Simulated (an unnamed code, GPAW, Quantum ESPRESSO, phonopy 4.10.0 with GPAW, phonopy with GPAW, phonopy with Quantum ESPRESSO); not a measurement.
# KAl3 (Fm-3m): modes at Γ in several programs, part 2 of 2

Wanted: relaxed cell and Γ modes of KAl3 (Fm-3m), from more than one program.

Quantum ESPRESSO 7.5; DFT LDA, scalar-relativistic, plane waves, JTH PAW pseudopotentials (first level; the others are named where they enter).

So far. Step 6 (Relaxing the cell, GPAW LDA): Little changed from the start: no atom moved by 0.005 Å and no cell edge by 0.1 %. Step 7 (Forces on displaced atoms, GPAW LDA (own cell)): The largest force components lie between 0.035 and 0.082 eV/Å.

The structure was built from a prototype and need not be the compound's stable phase.

### 8. From forces to phonons, GPAW LDA (own cell)

Level of this step: DFT LDA, scalar-relativistic, plane waves, GPAW PAW setups (phonopy 4.10.0 with GPAW).

File phonons.py:

```python
import numpy as np
import phonopy

ph = phonopy.load('phonopy_disp.yaml', produce_fc=False, is_nac=False)
f = np.load('forces.npy')
ph.forces = f - f.mean(axis=1, keepdims=True)
ph.produce_force_constants()
ph.symmetrize_force_constants()
ph.run_qpoints([[0, 0, 0]])
print('THz', np.round(ph.qpoints.frequencies[0], 3))
ph.set_irreps([0, 0, 0], degeneracy_tolerance=0.05)
ph.show_irreps()
```

Launch:

```bash
$ python phonons.py
```

The log of the run:

```text
THz [-0.     0.     0.     4.547  4.547  4.547  5.388  5.388  5.388  7.643
  7.643  7.643]

-------------------------------
  Irreducible representations
-------------------------------
q-point: [0. 0. 0.]
Point group: m-3m
Point group at q-point: m-3m

Original rotation matrices:

     1         2         3         4         5         6
 --------  --------  --------  --------  --------  --------
  1  0  0  -1  0  0   1  1  1  -1 -1 -1   0  1  0   0 -1  0
  0  1  0   0 -1  0   0  0 -1   0  0  1   1  0  0  -1  0  0
  0  0  1   0  0 -1  -1  0  0   1  0  0  -1 -1 -1   1  1  1

     7         8         9        10        11        12
 --------  --------  --------  --------  --------  --------
  0  0 -1   0  0  1   0  0  1   0  0 -1  -1  0  0   1  0  0
  1  1  1  -1 -1 -1  -1 -1 -1   1  1  1   0 -1  0   0  1  0
  0 -1  0   0  1  0   1  0  0  -1  0  0   1  1  1  -1 -1 -1

    13        14        15        16        17        18
 --------  --------  --------  --------  --------  --------
 -1 -1 -1   1  1  1   0 -1  0   0  1  0   0  0  1   0  0 -1
  0  0  1   0  0 -1  -1  0  0   1  0  0   0  1  0   0 -1  0
  0  1  0   0 -1  0   0  0 -1   0  0  1  -1 -1 -1   1  1  1

    19        20        21        22        23        24
 --------  --------  --------  --------  --------  --------
 -1  0  0   1  0  0  -1 -1 -1   1  1  1   0 -1  0   0  1  0
  0  0 -1   0  0  1   1  0  0  -1  0  0   1  1  1  -1 -1 -1
  0 -1  0   0  1  0   0  0  1   0  0 -1  -1  0  0   1  0  0

    25        26        27        28        29        30
 --------  --------  --------  --------  --------  --------
  1  0  0  -1  0  0   1  1  1  -1 -1 -1   0  1  0   0 -1  0
 -1 -1 -1   1  1  1   0 -1  0   0  1  0   0  0  1   0  0 -1
  0  1  0   0 -1  0   0  0 -1   0  0  1   1  0  0  -1  0  0

    31        32        33        34        35        36
 --------  --------  --------  --------  --------  --------
  0  0 -1   0  0  1  -1 -1 -1   1  1  1   0 -1  0   0  1  0
[...]
37        38        39        40        41        42
 --------  --------  --------  --------  --------  --------
[...]
43        44        45        46        47        48
 --------  --------  --------  --------  --------  --------
[...]
Transformation matrix:

-0.500  0.000 -0.500
 0.000  0.500  0.500
 0.500  0.500  0.000

Rotation matrices after transformation matrix:

     E         i        C4        S4       C4^2       sgh
 --------  --------  --------  --------  --------  --------
[...]
C4        S4       C4^2       sgh       C2        sgd
 --------  --------  --------  --------  --------  --------
[...]
C4^2       sgh       C2        sgd       C3        S6
 --------  --------  --------  --------  --------  --------
[...]
C2        sgd       C3        S6        C4        S4
 --------  --------  --------  --------  --------  --------
[...]
C3        S6        C2        sgd       C3        S6
 --------  --------  --------  --------  --------  --------
[...]
C4        S4        C3        S6        C4        S4
 --------  --------  --------  --------  --------  --------
[...]
0  1  0   0 -1  0   0  0  1   0  0 -1   0  0  1   0  0 -1
  1  0  0  -1  0  0   1  0  0  -1  0  0   0 -1  0   0  1  0

    C3        S6        C2        sgd       C3        S6
 --------  --------  --------  --------  --------  --------
  0 -1  0   0  1  0  -1  0  0   1  0  0   0 -1  0   0  1  0
  0  0  1   0  0 -1   0  0  1   0  0 -1   0  0 -1   0  0  1
 -1  0  0   1  0  0   0  1  0   0 -1  0   1  0  0  -1  0  0

    C2        sgd       C3        S6        C4        S4
 --------  --------  --------  --------  --------  --------
 -1  0  0   1  0  0   0  1  0   0 -1  0   1  0  0  -1  0  0
  0  0 -1   0  0  1   0  0 -1   0  0  1   0  0 -1   0  0  1
  0 -1  0   0  1  0  -1  0  0   1  0  0   0  1  0   0 -1  0

Character table:

  1 (  -0.000): T1u
    ( 3,   0.0) ( 3, 180.0) ( 1,   0.0) ( 1, 180.0) ( 1, 180.0) ( 1,   0.0)
    ( 1,   0.0) ( 1, 180.0) ( 1, 180.0) ( 1,   0.0) ( 1, 180.0) ( 1,   0.0)
    ( 1, 180.0) ( 1,   0.0) ( 1, 180.0) ( 1,   0.0) ( 0,   0.0) ( 0,   0.0)
    ( 1, 180.0) ( 1,   0.0) ( 0,   0.0) ( 0,   0.0) ( 1,   0.0) ( 1, 180.0)
    ( 0,   0.0) ( 0,   0.0) ( 1, 180.0) ( 1,   0.0) ( 0,   0.0) ( 0,   0.0)
    ( 1,   0.0) ( 1, 180.0) ( 0,   0.0) ( 0,   0.0) ( 1,   0.0) ( 1, 180.0)
    ( 0,   0.0) ( 0,   0.0) ( 1, 180.0) ( 1,   0.0) ( 0,   0.0) ( 0,   0.0)
    ( 1, 180.0) ( 1,   0.0) ( 0,   0.0) ( 0,   0.0) ( 1,   0.0) ( 1, 180.0)

  4 (   4.547): T2g
    ( 3,   0.0) ( 3,   0.0) ( 1, 180.0) ( 1, 180.0) ( 1, 180.0) ( 1, 180.0)
    ( 1, 180.0) ( 1, 180.0) ( 1, 180.0) ( 1, 180.0) ( 1,   0.0) ( 1,   0.0)
    ( 1, 180.0) ( 1, 180.0) ( 1,   0.0) ( 1,   0.0) ( 0,   0.0) ( 0,   0.0)
    ( 1,   0.0) ( 1,   0.0) ( 0,   0.0) ( 0,   0.0) ( 1, 180.0) ( 1, 180.0)
    ( 0,   0.0) ( 0,   0.0) ( 1,   0.0) ( 1,   0.0) ( 0,   0.0) ( 0,   0.0)
    ( 1, 180.0) ( 1, 180.0) ( 0,   0.0) ( 0,   0.0) ( 1, 180.0) ( 1, 180.0)
    ( 0,   0.0) ( 0,   0.0) ( 1,   0.0) ( 1,   0.0) ( 0,   0.0) ( 0,   0.0)
    ( 1,   0.0) ( 1,   0.0) ( 0,   0.0) ( 0,   0.0) ( 1, 180.0) ( 1, 180.0)

  7 (   5.388): T1u
[...]
10 (   7.643): T1u
    ( 3,   0.0) ( 3, 180.0) ( 1,   0.0) ( 1, 180.0) ( 1, 180.0) ( 1,   0.0)
    ( 1,   0.0) ( 1, 180.0) ( 1, 180.0) ( 1,   0.0) ( 1, 180.0) ( 1,   0.0)
    ( 1, 180.0) ( 1,   0.0) ( 1, 180.0) ( 1,   0.0) ( 0,   0.0) ( 0,   0.0)
    ( 1, 180.0) ( 1,   0.0) ( 0,   0.0) ( 0,   0.0) ( 1,   0.0) ( 1, 180.0)
    ( 0,   0.0) ( 0,   0.0) ( 1, 180.0) ( 1,   0.0) ( 0,   0.0) ( 0,   0.0)
    ( 1,   0.0) ( 1, 180.0) ( 0,   0.0) ( 0,   0.0) ( 1,   0.0) ( 1, 180.0)
    ( 0,   0.0) ( 0,   0.0) ( 1, 180.0) ( 1,   0.0) ( 0,   0.0) ( 0,   0.0)
    ( 1, 180.0) ( 1,   0.0) ( 0,   0.0) ( 0,   0.0) ( 1,   0.0) ( 1, 180.0)
```

Numbers from this step:

| Property | Result |
| --- | --- |
| highest optical zone-centre mode (no LO-TO term) | 254.9 cm⁻¹ |
| lowest optical zone-centre mode | 151.7 cm⁻¹ |

No LO-TO term; unit eigenvectors of the mass-weighted matrix. The modes at Γ (shares of kinetic energy by element, %):

```csv
mode,frequency (cm⁻¹),symmetry,K %,Al %
1,0.0,T1u,33,67
2,0.0,T1u,33,67
3,0.0,T1u,33,67
4,151.7,T2g,0,100
5,151.7,T2g,0,100
6,151.7,T2g,0,100
7,179.7,T1u,11,89
8,179.7,T1u,11,89
9,179.7,T1u,11,89
10,254.9,T1u,56,44
11,254.9,T1u,56,44
12,254.9,T1u,56,44
```

The highest optical mode goes from 254.5 cm⁻¹ in the first level to 254.9 cm⁻¹, in a cell 0.3 % smaller.

### 9. Side by side: Quantum ESPRESSO LDA JTH PAW 40 (own cell) and GPAW LDA 500 (own cell)

Modes are matched by rank at each shared wavevector, so modes of unlike symmetry can be paired where their order differs.

Worked out from the results:

* root-mean-square difference: 0.94 cm⁻¹
* largest difference: 1.14 cm⁻¹

Mode numbers are those of the first run; the acoustic modes at Γ are left out. Frequencies side by side, by row:

```csv
q (reciprocal lattice),mode,Quantum ESPRESSO LDA JTH PAW 40 (own cell) (cm⁻¹),GPAW LDA 500 (own cell) (cm⁻¹)
0 0 0,4,150.6,151.7
0 0 0,5,150.6,151.7
0 0 0,6,150.6,151.7
0 0 0,7,178.6,179.7
0 0 0,8,178.6,179.7
0 0 0,9,178.6,179.7
0 0 0,10,254.5,254.9
0 0 0,11,254.5,254.9
0 0 0,12,254.5,254.9
```

The largest difference on the solved modes is 1.14 cm⁻¹, 0.45 % of the first level's highest frequency.

### 10. Forces on displaced atoms, GPAW LDA dzp

Atomic orbitals (dzp) on a grid make a smaller and less complete basis than plane waves.

This step: DFT LDA, scalar-relativistic, numerical atomic orbitals (dzp), GPAW PAW setups (GPAW 26.7.0).

File forces.py:

```python
import os
import numpy as np
from ase.io import read, write
from gpaw import GPAW, FermiDirac
from glob import glob
from ase.parallel import parprint, world

def calculator(label):
    return GPAW(mode='lcao', basis='dzp', h=0.14, xc='LDA', kpts={'size': (10, 10, 10), 'gamma': True},
                occupations=FermiDirac(0.1), convergence={'density': 1e-7}, maxiter=200, txt=label + '.txt')

forces = []
for name in sorted(glob('POSCAR-*')):
    atoms = read(name, format='vasp')
    atoms.calc = calculator(name.replace('POSCAR', 'disp'))
    forces.append(atoms.get_forces())
    parprint(name, 'energy', round(atoms.get_potential_energy(), 6), 'eV  largest force', round(float(abs(forces[-1]).max()), 5), 'eV/A', flush=True)
if world.rank == 0:
    np.save('forces.npy', np.array(forces))
```

File POSCAR:

```
K  Al
 1.0000000000000000
    -3.4499308000000011    0.0000000000000000    3.4499308000000020
     0.0000000000000000    3.4499308000000020    3.4499308000000020
    -3.4499308000000011    3.4499308000000020    0.0000000000000000
 K   Al 
   1   3
Direct
  0.0000000000000000  0.0000000000000000 -0.0000000000000000
  0.5000000000000000  0.4999999999999999  0.5000000000000000
  0.7499999999999999  0.7500000000000000  0.7499999999999999
  0.2500000000000000  0.2500000000000000  0.2500000000000000
```

File displace.py:

```python
import phonopy
from phonopy.interface.calculator import read_crystal_structure, write_supercells_with_displacements

cell, info = read_crystal_structure('POSCAR', interface_mode='vasp')
ph = phonopy.Phonopy(cell, supercell_matrix=[1, 1, 1], primitive_matrix='P')
ph.generate_displacements(distance=0.02)
write_supercells_with_displacements('vasp', ph.supercell, ph.supercells_with_displacements)
ph.save('phonopy_disp.yaml')
print(len(ph.supercells_with_displacements), 'displaced supercells of', len(ph.supercell), 'atoms')
```

Launch:

```bash
$ python displace.py
$ mpirun -n 4 gpaw python forces.py
```

The log of the run:

```text
POSCAR-001 energy -11.433986 eV  largest force 0.10116 eV/A
```

The run was cut off at its time limit.

The time allotted to this level ran out, so this level gives no phonons.

### 11. All levels side by side

Results are set side by side.

Optical modes at the zone centre, no LO-TO term. Levels:

```csv
level,volume (Å³/atom),highest (cm⁻¹),median (cm⁻¹),lowest optical (cm⁻¹),imaginary modes
Quantum ESPRESSO LDA JTH PAW 40 (own cell),20.53,254.5,178.6,150.6,0
GPAW LDA 500 (own cell),20.48,254.9,179.7,151.7,0
```

The highest mode spans 254.5 to 254.9 cm⁻¹ over the rows.

### 12. Results

* space group after relaxation: Fm-3m
* highest and lowest optical mode, Quantum ESPRESSO LDA JTH PAW 40 (own cell): 254 and 151 cm⁻¹
* highest and lowest optical mode, GPAW LDA 500 (own cell): 255 and 152 cm⁻¹
* highest optical zone-centre mode (no LO-TO term) (first level): 254.5 cm⁻¹

What this shows: With Quantum ESPRESSO LDA the optical modes of KAl3 at the zone centre run from 151 to 254 cm⁻¹, so it is stable at Γ. Each in its own relaxed cell, GPAW LDA 500 misses Quantum ESPRESSO LDA JTH PAW 40 by 0.37 % of its highest frequency (root mean square). Where modes are paired by rank, a crossing of modes can hide larger changes than these shares show. No phonons were obtained from GPAW LDA dzp. No row of the table has an imaginary mode at the zone centre; other wavevectors were not solved. These are harmonic frequencies at zero temperature: anharmonic shifts and linewidths and thermal expansion are left out. In a metal the frequencies hang on the k mesh and the smearing, most of all near Kohn anomalies. The unnamed code's run uses PAW files made for PBE under another functional. The structure is a hypothetical one, built on a prototype. The electrons are smeared by 0.1 eV in the forces, which acts like an electron temperature; in a metal or semimetal, modes can move by several per cent with it and with the k mesh.

[Host names and launcher messages were left out of these logs when they were recorded.]

[Logs are printed without paths, hosts, clocks, repeated set-up lines and the standing remarks that a program may print on its own settings, such as how far it seeks lower states.]

[Hosts, paths, dates, database ids (printed as entryN), source tags and the programs' standing remarks are cut or masked in the printed files.]
